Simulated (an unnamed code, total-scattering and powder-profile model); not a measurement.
# What does this PDF say?

The sample is crystalline CrFeSiN. Simulated PDF in the usual small-box form: Gaussian pair peaks weighted by bi bj/⟨b⟩² (atomic numbers for X-rays), the baseline −4πρ₀r, resolution damping and a Fourier cut at Qmax. Settings: X-ray weights (bi = Z), Uiso Fe 0.0079, Cr 0.0086, Si 0.0084, N 0.0109 Å², Qmax 20 Å⁻¹, Qdamp 0.02 Å⁻¹, Qbroad 0.017 Å⁻¹, δ₂ 0 Å², r up to 20.0 Å.

```text
 0.90  -1.11   1.00  -1.26   1.10  -1.35   1.20  -1.48
 1.30  -1.63   1.40  -1.73   1.50  -1.83   1.60  -1.90
 1.70  -1.58   1.80  -0.76   1.90  -0.06   2.00  -0.19
 2.10  -1.20   2.20  -1.96   2.30  -1.22   2.40   0.64
 2.50   2.47   2.60   4.45   2.70   6.63   2.80   6.80
 2.90   3.53   3.00  -0.77   3.10  -3.00   3.20  -3.06
 3.30  -2.42   3.40  -2.06   3.50  -2.11   3.60  -1.75
 3.70  -0.35   3.80   0.80   3.90   0.08   4.00  -1.94
 4.10  -3.50   4.20  -3.81   4.30  -3.19   4.40  -2.14
 4.50  -0.29   4.60   3.62   4.70   8.76   4.80  10.94
 4.90   7.75   5.00   2.21   5.10  -1.78   5.20  -3.91
 5.30  -5.12   5.40  -5.16   5.50  -4.04   5.60  -2.91
 5.70  -2.84   5.80  -3.54   5.90  -3.01   6.00   0.45
 6.10   5.03   6.20   6.60   6.30   3.91   6.40  -0.16
 6.50  -2.18   6.60  -1.12   6.70   1.32   6.80   2.24
 6.90   0.34   7.00  -2.43   7.10  -2.51   7.20   1.39
 7.30   6.09   7.40   6.81   7.50   2.73   7.60  -2.47
 7.70  -5.77   7.80  -7.36   7.90  -8.04   8.00  -7.31
 8.10  -4.07   8.20   2.12   8.30   8.87   8.40  11.09
 8.50   7.02   8.60   1.36   8.70  -1.29   8.80  -2.18
 8.90  -3.61   9.00  -3.48   9.10   0.32   9.20   4.66
 9.30   4.83   9.40   0.84   9.50  -3.27   9.60  -4.69
 9.70  -3.94   9.80  -2.68   9.90  -1.16  10.00   0.72
10.10   1.29  10.20  -0.56  10.30  -2.48  10.40  -2.28
10.50  -1.33  10.60   0.14  10.70   4.54  10.80   9.54
10.90   8.66  11.00   1.85  11.10  -4.32  11.20  -6.28
11.30  -4.56  11.40  -0.41  11.50   2.88  11.60   2.21
11.70  -0.48  11.80  -1.98
```
(pairs of r in Å and G in Å⁻²)

**Question.** Assign the peaks at low r and give the coordination.

| maximum (Å) | G (Å⁻²) | heaviest pairs near it |
| --- | --- | --- |
| 1.94 | 0.0 | Fe–N 1.937 Å, 3 per Fe on average; Cr–N 1.951 Å, 3 per Cr on average |
| 2.76 | 7.1 | Fe–Fe 2.666 to 2.811 Å, 9 per Fe on average; Cr–Cr 2.706 to 2.811 Å, 9 per Cr on average; Si–Si 2.811 Å, 6 per Si on average |
| 3.82 | 0.8 | Fe–Si 3.733 Å, 3 per Fe on average; Fe–Fe 3.875 Å, 3 per Fe on average; Cr–Si 3.780 Å, 3 per Cr on average |

Weights bi bj/⟨b⟩² an atom pair: Fe–Fe 2.15, Fe–Cr 1.98, Fe–Si 1.16, Fe–N 0.58, Cr–Cr 1.83, Cr–Si 1.07, Cr–N 0.53, Si–Si 0.62, Si–N 0.31, N–N 0.16.

Further pairs under 3.3 Å, not among the heaviest above: Fe–Si 2.456 Å, 3 per Fe; Cr–Si 2.527 Å, 3 per Cr; N–N 2.811 Å, 6 per N.

Some elements scatter nearly alike (Fe and Cr), so their split among the neighbours comes from the model, not from G(r).

Below the shortest distance G follows −4πρ₀r with ρ₀ = 0.0987 Å⁻³, a slope of -1.240 Å⁻³. The cut at Qmax adds ripples of period 2π/Qmax = 0.31 Å.

The structure:

Space group P-3m1 (no. 164), a = 2.8114 Å, c = 11.8413 Å.

| site | atom | x | y | z |
| --- | --- | --- | --- | --- |
| 2d | Fe | 1/3 | 2/3 | 0.0893 |
| 2d | Cr | 2/3 | 1/3 | 0.5914 |
| 2d | Si | 2/3 | 1/3 | 0.2450 |
| 1a | N | 0 | 0 | 0 |
| 1b | N | 0 | 0 | 1/2 |

A made-up structure: cell and coordinates come from a PBE relaxation of a made-up starting structure.

Measured cost: 86 s on 4 threads of Intel Xeon Platinum 8581C at 2.10GHz (Emerald Rapids), shared host (unnamed code, cell relaxation, PBE, spin-polarised, CrFeSiN, 8 atoms, k-mesh 11×11×3, cutoff 420 eV).

[Logs are printed without paths, hosts, clocks, repeated set-up lines and the standing remarks that a program may print on its own settings, such as how far it seeks lower states.]

[A formula made up here can match a known compound.]
